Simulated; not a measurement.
# Photoemission of amorphous HfO2, part 3 of 7

Wanted: XPS lines and valence band of amorphous HfO2, from a random start taken through short hot and cool dynamics. Spin–orbit coupling is left out of the bands throughout.

DFT, LDA, plane-wave PAW, scalar-relativistic; PAW set soft_1.

So far, gap on the k-mesh (eV): step 3 (dynamics at 3500 K) 1.32.

### 4. Dynamics at 1925 K

A short run with the thermostat set to 1925 K, starting from rest and too brief to equilibrate, lets it settle further; the cutoff and mesh are cut down, since only a plausible structure is wanted.

File input.yaml:

```yaml
crystal:
  lattice:
    - [7.9334639044, 0.0, 0.0]
    - [0.0, 7.9334639044, 0.0]
    - [0.0, 0.0, 7.9334639044]
  atoms:
    - { symbol: Hf, position: [0.7269864051, 0.7753127168, 0.6364996204] }
    - { symbol: Hf, position: [0.0446993139, 0.0974946742, 0.4126893661] }
    - { symbol: Hf, position: [0.256969946, 0.8275537875, 0.7915686292] }
    - { symbol: Hf, position: [0.9525556017, 1.1690238754, 0.0495315777] }
    - { symbol: Hf, position: [0.7573771654, 0.4465765518, 0.3628061138] }
    - { symbol: Hf, position: [0.2441530409, 0.4135149768, 0.7777381941] }
    - { symbol: Hf, position: [0.4507322393, 0.6900568706, 0.124411046] }
    - { symbol: Hf, position: [0.4684141502, 0.1266015065, 0.5125456048] }
    - { symbol: Hf, position: [0.6542033677, 0.3954291176, 0.9172579396] }
    - { symbol: Hf, position: [0.9547029481, 0.7139236016, 1.0687109229] }
    - { symbol: Hf, position: [0.4031828426, 0.127678941, 0.1467337384] }
    - { symbol: Hf, position: [0.2635914934, 0.4889257273, 0.3986594962] }
    - { symbol: O, position: [0.4046585474, 0.9036739373, 0.9890448316] }
    - { symbol: O, position: [-0.1510267118, 0.4778021327, 1.0396952738] }
    - { symbol: O, position: [0.2452373239, 0.68499957, 0.2339697674] }
    - { symbol: O, position: [0.05307871, 0.3680390142, 0.5981151046] }
    - { symbol: O, position: [-0.2441034555, 0.182925606, 0.8942742912] }
    - { symbol: O, position: [0.5131887127, -0.0838098486, 0.6365742053] }
    - { symbol: O, position: [0.4657970307, 0.931455704, 0.2921500767] }
    - { symbol: O, position: [0.6011141967, 0.2634550243, 0.3750506161] }
    - { symbol: O, position: [1.0071187636, 0.541292713, 0.3673391861] }
    - { symbol: O, position: [0.4681324052, 0.2456161181, 0.7148756658] }
    - { symbol: O, position: [0.2740008537, 0.2289232103, 0.3568587477] }
    - { symbol: O, position: [0.1445179419, 0.294979552, -0.0173141112] }
    - { symbol: O, position: [0.1232379131, 0.6247969775, 0.9214914676] }
    - { symbol: O, position: [-0.1510947733, 1.2088166647, 0.267062409] }
    - { symbol: O, position: [0.2441719645, -0.0185944992, 0.5881612265] }
    - { symbol: O, position: [0.7907832333, 0.7910290259, 0.9000542118] }
    - { symbol: O, position: [0.4614610228, 0.5879857954, -0.141311842] }
    - { symbol: O, position: [0.1118038148, 0.0192835795, 0.1905382913] }
    - { symbol: O, position: [-0.1213090837, -0.0822049113, 0.5004469816] }
    - { symbol: O, position: [0.7027798733, 0.6340688963, 0.20793476] }
    - { symbol: O, position: [0.484326643, 0.4009549673, 0.1564120183] }
    - { symbol: O, position: [0.3087263805, 0.6362505144, 0.5828373728] }
    - { symbol: O, position: [0.074936114, 0.9303810468, 0.9280892504] }
    - { symbol: O, position: [0.6923567529, 0.5240905186, 0.5717465725] }
kpoints:
  mp_grid: { grid: [1, 1, 1] }
scf:
  occupations: { method: fermi_dirac, width: 0.1 }
  n_extra_bands: 24
hamiltonian:
  xc: lda
  pseudopotentials: { kind: paw, paw: { folder: soft_1 }, xc_functional: pbe }
output:
  forces: true
basis:
  ecutwfc: 320
md:
  timestep: 1.5
  n_steps: 396
  ensemble: nvt_langevin
  temperature: 1925
  seed: 1
```

The run is started by

```
dft run input.yaml --threads 8 --pin off --max-ram 23552MiB --backend cpu --events-out ev --progress --plain --runs-dir out
```

Numbers of over 12 decimals in the logs are rounded to 6 here.

The log of the run:

```text
[...]
Crystal: 36 atoms, lattice volume = 499.331 Å³
Basis set: ecut = 320 eV, 6451 PW (Γ)
Bands: 252, of which v1, the nominal top of the filled ones, is band 228 counted from 1 (227 counted from 0)
Symmetry: 1 space group operations
k-points: 1
[...]
SCF iter   1: F=—  HF=-199110.429950 eV  |F-HF|=—  |Δ(HF+E_count)|=         —  Δρ=1.09e-1  dr2=6.28e1  ethr=3.10e-3  ⟨swp⟩=4.0  Hψ=822  notcnv=0
[...]
SCF iter  16: F=-199092.750247 eV  HF=-199092.750247 eV  |F-HF|=1.86e-8  |Δ(HF+E_count)|=   1.86e-9  Δρ=2.19e-6  dr2=2.30e-8  ethr=7.89e-12  ⟨swp⟩=2.0  Hψ=894  notcnv=0
SCF 1 converged in 16 iterations: F = -199092.750247 eV  dr2 = 2.30e-8
[...]
md step     0: t =     0.00 fs  T =     0.0 K  F+E_penalty+E_count = -199092.75024663 eV  E_kin = 0.000000 eV  (16 SCF iters)
[...]
SCF iter   8: F=-199092.886391 eV  HF=-199092.886391 eV  |F-HF|=1.40e-9  |Δ(HF+E_count)|=   9.05e-9  Δρ=8.27e-7  dr2=4.39e-9  ethr=7.89e-12  ⟨swp⟩=4.0  Hψ=727  notcnv=0
SCF 2 converged in 8 iterations: F = -199092.886391 eV  dr2 = 4.39e-9
md step     1: t =     1.50 fs  T =    76.7 K  F+E_penalty+E_count = -199092.88639053 eV  E_kin = 0.356812 eV  (8 SCF iters)
[...]
SCF iter   9: F=-199093.314600 eV  HF=-199093.314600 eV  |F-HF|=1.51e-8  |Δ(HF+E_count)|=   2.82e-9  Δρ=2.06e-6  dr2=2.06e-8  ethr=7.89e-12  ⟨swp⟩=4.0  Hψ=728  notcnv=0
SCF 3 converged in 9 iterations: F = -199093.314600 eV  dr2 = 2.06e-8
md step     2: t =     3.00 fs  T =   242.8 K  F+E_penalty+E_count = -199093.31459990 eV  E_kin = 1.129998 eV  (9 SCF iters)
[... from here on, the SCF cycles and remarks between the steps are left out ...]
md step     3: t =     4.50 fs  T =   388.4 K  F+E_penalty+E_count = -199093.96737632 eV  E_kin = 1.807323 eV  (10 SCF iters)
md step     4: t =     6.00 fs  T =   592.4 K  F+E_penalty+E_count = -199094.74304396 eV  E_kin = 2.756560 eV  (10 SCF iters)
md step     5: t =     7.50 fs  T =   935.0 K  F+E_penalty+E_count = -199095.58120392 eV  E_kin = 4.350763 eV  (7 SCF iters)
md step     6: t =     9.00 fs  T =  1077.1 K  F+E_penalty+E_count = -199096.35599172 eV  E_kin = 5.011996 eV  (8 SCF iters)
md step     7: t =    10.50 fs  T =  1206.0 K  F+E_penalty+E_count = -199096.97848260 eV  E_kin = 5.611893 eV  (7 SCF iters)
md step     8: t =    12.00 fs  T =  1389.6 K  F+E_penalty+E_count = -199097.42581188 eV  E_kin = 6.466526 eV  (8 SCF iters)
md step     9: t =    13.50 fs  T =  1449.5 K  F+E_penalty+E_count = -199097.72263469 eV  E_kin = 6.744915 eV  (7 SCF iters)
md step    10: t =    15.00 fs  T =  1588.1 K  F+E_penalty+E_count = -199097.94816458 eV  E_kin = 7.389984 eV  (10 SCF iters)
md step    11: t =    16.50 fs  T =  1712.4 K  F+E_penalty+E_count = -199098.14452528 eV  E_kin = 7.968476 eV  (7 SCF iters)
md step    12: t =    18.00 fs  T =  1724.1 K  F+E_penalty+E_count = -199098.31128753 eV  E_kin = 8.022635 eV  (7 SCF iters)
md step    13: t =    19.50 fs  T =  1748.3 K  F+E_penalty+E_count = -199098.44970076 eV  E_kin = 8.135396 eV  (8 SCF iters)
md step    14: t =    21.00 fs  T =  1715.0 K  F+E_penalty+E_count = -199098.57735317 eV  E_kin = 7.980349 eV  (7 SCF iters)
md step    15: t =    22.50 fs  T =  1804.4 K  F+E_penalty+E_count = -199098.69922609 eV  E_kin = 8.396374 eV  (7 SCF iters)
md step    16: t =    24.00 fs  T =  1839.9 K  F+E_penalty+E_count = -199098.83211454 eV  E_kin = 8.561829 eV  (8 SCF iters)
md step    17: t =    25.50 fs  T =  1933.0 K  F+E_penalty+E_count = -199098.96060213 eV  E_kin = 8.995034 eV  (7 SCF iters)
md step    18: t =    27.00 fs  T =  1970.0 K  F+E_penalty+E_count = -199099.03787410 eV  E_kin = 9.167036 eV  (7 SCF iters)
md step    19: t =    28.50 fs  T =  1969.6 K  F+E_penalty+E_count = -199099.07341490 eV  E_kin = 9.165369 eV  (7 SCF iters)
md step    20: t =    30.00 fs  T =  1891.5 K  F+E_penalty+E_count = -199099.09840801 eV  E_kin = 8.801667 eV  (10 SCF iters)
md step    21: t =    31.50 fs  T =  1888.7 K  F+E_penalty+E_count = -199099.12234120 eV  E_kin = 8.788602 eV  (7 SCF iters)
md step    22: t =    33.00 fs  T =  1873.1 K  F+E_penalty+E_count = -199099.16221423 eV  E_kin = 8.716101 eV  (8 SCF iters)
md step    23: t =    34.50 fs  T =  1944.8 K  F+E_penalty+E_count = -199099.22029631 eV  E_kin = 9.049921 eV  (8 SCF iters)
md step    24: t =    36.00 fs  T =  2012.5 K  F+E_penalty+E_count = -199099.27637304 eV  E_kin = 9.364950 eV  (7 SCF iters)
md step    25: t =    37.50 fs  T =  1979.7 K  F+E_penalty+E_count = -199099.34937727 eV  E_kin = 9.212228 eV  (7 SCF iters)
md step    26: t =    39.00 fs  T =  2099.7 K  F+E_penalty+E_count = -199099.45332230 eV  E_kin = 9.770524 eV  (8 SCF iters)
md step    27: t =    40.50 fs  T =  2210.0 K  F+E_penalty+E_count = -199099.51513653 eV  E_kin = 10.284074 eV  (7 SCF iters)
md step    28: t =    42.00 fs  T =  2253.7 K  F+E_penalty+E_count = -199099.46742871 eV  E_kin = 10.487384 eV  (7 SCF iters)
md step    29: t =    43.50 fs  T =  2323.9 K  F+E_penalty+E_count = -199099.33067100 eV  E_kin = 10.813896 eV  (8 SCF iters)
md step    30: t =    45.00 fs  T =  2165.8 K  F+E_penalty+E_count = -199099.11996757 eV  E_kin = 10.078168 eV  (10 SCF iters)
md step    31: t =    46.50 fs  T =  2167.4 K  F+E_penalty+E_count = -199098.91355766 eV  E_kin = 10.085816 eV  (7 SCF iters)
md step    32: t =    48.00 fs  T =  2125.7 K  F+E_penalty+E_count = -199098.76807475 eV  E_kin = 9.891868 eV  (8 SCF iters)
md step    33: t =    49.50 fs  T =  2195.4 K  F+E_penalty+E_count = -199098.67637431 eV  E_kin = 10.215800 eV  (7 SCF iters)
md step    34: t =    51.00 fs  T =  2320.5 K  F+E_penalty+E_count = -199098.66407168 eV  E_kin = 10.798049 eV  (8 SCF iters)
md step    35: t =    52.50 fs  T =  2342.5 K  F+E_penalty+E_count = -199098.75082252 eV  E_kin = 10.900611 eV  (7 SCF iters)
md step    36: t =    54.00 fs  T =  2450.9 K  F+E_penalty+E_count = -199098.89931767 eV  E_kin = 11.404800 eV  (8 SCF iters)
md step    37: t =    55.50 fs  T =  2527.4 K  F+E_penalty+E_count = -199099.07540752 eV  E_kin = 11.760720 eV  (7 SCF iters)
md step    38: t =    57.00 fs  T =  2458.7 K  F+E_penalty+E_count = -199099.26012479 eV  E_kin = 11.441013 eV  (8 SCF iters)
md step    39: t =    58.50 fs  T =  2536.8 K  F+E_penalty+E_count = -199099.40823650 eV  E_kin = 11.804549 eV  (8 SCF iters)
[...]
md step    58: t =    87.00 fs  T =  2163.9 K  F+E_penalty+E_count = -199098.06352543 eV  E_kin = 10.069363 eV  (8 SCF iters)
md step    59: t =    88.50 fs  T =  2059.2 K  F+E_penalty+E_count = -199098.08556398 eV  E_kin = 9.582340 eV  (7 SCF iters)
md step    60: t =    90.00 fs  T =  2081.1 K  F+E_penalty+E_count = -199098.16329504 eV  E_kin = 9.683988 eV  (11 SCF iters)
md step    61: t =    91.50 fs  T =  1961.4 K  F+E_penalty+E_count = -199098.30510364 eV  E_kin = 9.127010 eV  (8 SCF iters)
md step    62: t =    93.00 fs  T =  2012.8 K  F+E_penalty+E_count = -199098.49590183 eV  E_kin = 9.366399 eV  (8 SCF iters)
md step    63: t =    94.50 fs  T =  2046.5 K  F+E_penalty+E_count = -199098.64511197 eV  E_kin = 9.523010 eV  (8 SCF iters)
md step    64: t =    96.00 fs  T =  2123.1 K  F+E_penalty+E_count = -199098.67500174 eV  E_kin = 9.879529 eV  (7 SCF iters)
md step    65: t =    97.50 fs  T =  2040.8 K  F+E_penalty+E_count = -199098.54349419 eV  E_kin = 9.496361 eV  (7 SCF iters)
md step    66: t =    99.00 fs  T =  1998.0 K  F+E_penalty+E_count = -199098.26388667 eV  E_kin = 9.297644 eV  (7 SCF iters)
md step    67: t =   100.50 fs  T =  1923.8 K  F+E_penalty+E_count = -199097.87959336 eV  E_kin = 8.952226 eV  (8 SCF iters)
md step    68: t =   102.00 fs  T =  1774.3 K  F+E_penalty+E_count = -199097.46781092 eV  E_kin = 8.256304 eV  (8 SCF iters)
SCF iter   1: F=—  HF=-199097.120671 eV  |F-HF|=—  |Δ(HF+E_count)|=         —  Δρ=5.15e-4  dr2=8.06e-4  ethr=1.18e-6  ⟨swp⟩=3.0  Hψ=706  notcnv=0  defer=6
[...]
SCF iter   8: F=-199097.120411 eV  HF=-199097.120411 eV  |F-HF|=1.43e-8  |Δ(HF+E_count)|=   3.93e-9  Δρ=1.91e-6  dr2=1.84e-8  ethr=7.89e-12  ⟨swp⟩=4.0  Hψ=867  notcnv=0
SCF 70 converged in 8 iterations: F = -199097.120411 eV  dr2 = 1.84e-8
md step    69: t =   103.50 fs  T =  1794.8 K  F+E_penalty+E_count = -199097.12041114 eV  E_kin = 8.351753 eV  (8 SCF iters)
[...]
SCF iter   1: F=—  HF=-199096.910077 eV  |F-HF|=—  |Δ(HF+E_count)|=         —  Δρ=3.43e-3  dr2=3.48e-2  ethr=7.66e-6  ⟨swp⟩=2.0  Hψ=903  notcnv=0
[...]
```

The job ended after 6.8 min (8 threads of Arm Neoverse V2, shared host; peak memory 0.57 GiB; 45 min of CPU time).

Rows from the run:

```tsv
time (fs)	T (K)	potential (meV/atom)
0.0	0	0.0
39.0	2100	-186.2
79.5	2206	-162.4
118.5	2257	-173.4
159.0	1837	-180.0
198.0	2095	-200.6
237.0	1938	-172.2
277.5	2118	-173.3
316.5	1821	-178.5
357.0	1908	-219.7
396.0	1788	-166.9
435.0	1712	-238.0
475.5	1350	-224.1
514.5	1542	-249.1
555.0	1814	-285.1
594.0	1803	-278.2
```

Mean square displacement at the end: Hf 0.38 Å², O 0.96 Å².

Positions (Å) and forces (eV/Å) at 594.0 fs:

```xyz
36
Lattice="7.933 0.000 0.000 0.000 7.933 0.000 0.000 0.000 7.933" Properties=species:S:1:pos:R:3:forces:R:3 pbc="T T T"
Hf    5.481    6.227    6.264    0.613    0.059   -1.060
Hf   -0.364    0.575    3.733    0.153   -0.418   -1.908
Hf    1.332    6.720    5.912   -0.562   -3.054    0.348
Hf    7.117    8.705    0.251   -0.636   -3.292    3.459
Hf    5.673    3.673    3.294   -0.297    0.694   -1.443
Hf    1.743    3.212    6.155   -1.618    1.198    0.024
Hf    3.464    6.019    0.929    0.014   -0.459    0.922
Hf    3.711    0.757    4.048   -1.966    3.651   -3.579
Hf    4.732    3.279    6.768    0.817    0.018   -0.065
Hf    7.602    5.584    8.464    0.300   -1.187    2.645
Hf    2.114    1.202    1.012   -0.012    0.662   -0.432
Hf    1.235    3.501    3.046    0.394    3.261   -1.893
O     2.164    7.322    7.742    0.164   -0.052   -0.137
O    -1.745    4.608    7.391    0.231   -1.321    0.465
O     1.766    4.966    1.738    0.131    0.877   -1.075
O     0.050    2.720    4.444    0.499   -0.746    1.175
O    -2.354    1.491    7.498   -3.009    3.755   -1.679
O     4.288   -0.370    5.375    0.569   -2.185    2.034
O     3.115    7.914    2.179    1.220   -2.356    0.337
O     5.578    1.540    3.484    0.636    0.037    0.203
O     7.136    4.324    2.106    0.971   -0.712    0.991
O     3.529    2.595    5.141   -0.471   -0.052    1.307
O     2.841    2.332    2.688   -1.372    0.173   -0.273
O     0.590    1.401   -0.763    3.555    2.974   -1.474
O     0.981    4.863    7.077   -0.606   -0.811    0.124
O     0.336    9.804    1.885    0.914    0.110   -0.242
O     1.552    0.366    4.828    0.303    1.103   -1.992
O     5.414    6.839    8.259   -1.075   -0.343   -0.080
O     3.648    5.121   -1.081    0.642   -0.117    1.390
O    -0.196   -0.500    1.950   -0.323    0.253   -1.672
O    -0.842   -1.130    4.433   -0.259    0.631    1.789
O     4.611    4.799    2.063   -0.830   -0.525    0.470
O     2.975    2.634   -0.196   -0.448   -0.087   -0.527
O     1.745    5.054    4.649   -0.355   -1.614    0.684
O    -0.590    7.011    6.886    1.737    0.114    0.706
O     5.442    4.457    5.054   -0.023   -0.238    0.456
```

From the last frames. Table of pair distribution g(r) by r; read off at these points:

```tsv
r (Å)	O–O	O–Hf	Hf–Hf
0.03	0	0	0
0.17	0	0	0
0.31	0	0	0
0.45	0	0	0
0.66	0	0	0
0.80	0	0	0
0.94	0	0	0
1.08	0	0	0
1.21	0	0	0
1.35	0	0	0
1.49	0	0	0
1.63	0	0	0
1.84	0	1.54	0
1.98	0	2.67	0
2.12	0	5.93	0
2.26	0	2.93	0
2.39	0.476	1.17	0
2.53	1.12	0.426	0
2.67	1.91	0.243	0
2.88	2.04	0.0599	0
3.02	2.15	0.572	0.872
3.16	2.09	0.324	2.39
3.30	1.14	0.297	1.46
3.37	1.34	0.351	0.701
3.44	0.800	0.547	2.02
3.51	1.29	0.202	1.37
3.58	0.544	0.389	2.72
3.71	0.522	0.594	3.60
3.92	1.02	0.711	1.94
4.06	1.31	1.05	1.39
4.13	1.56	1.53	1.05
4.20	1.15	1.82	0.451
4.34	0.713	1.32	1.06
4.48	0.669	1.82	1.14
4.62	0.490	1.54	0.326
4.76	1.01	2.15	0
4.89	0.685	0.996	0.913
5.10	0.859	0.964	0.802
5.24	0.678	0.923	0.506
5.38	0.893	0.712	1.03
5.52	1.57	0.661	1.57
```

Beyond half the shortest lattice vector, 4.0 Å, g(r) counts periodic images.

This step gave:

* free energy: -199102.7661 eV
* Fermi energy: 11.26 eV
* gap by band count: 2.718 eV

[end of part 3 of 7]

[Logs are printed without paths, hosts, clocks, repeated set-up lines and the standing remarks that a program may print on its own settings, such as how far it seeks lower states.]

[Hosts, paths, dates, database ids (printed as entryN), source tags and the programs' standing remarks are cut or masked in the printed files.]

[Maps of the electrostatic potential energy from the program leave out the sawtooth potential of an applied field or a dipole correction, so their vacuum need not be flat; work functions include it.]
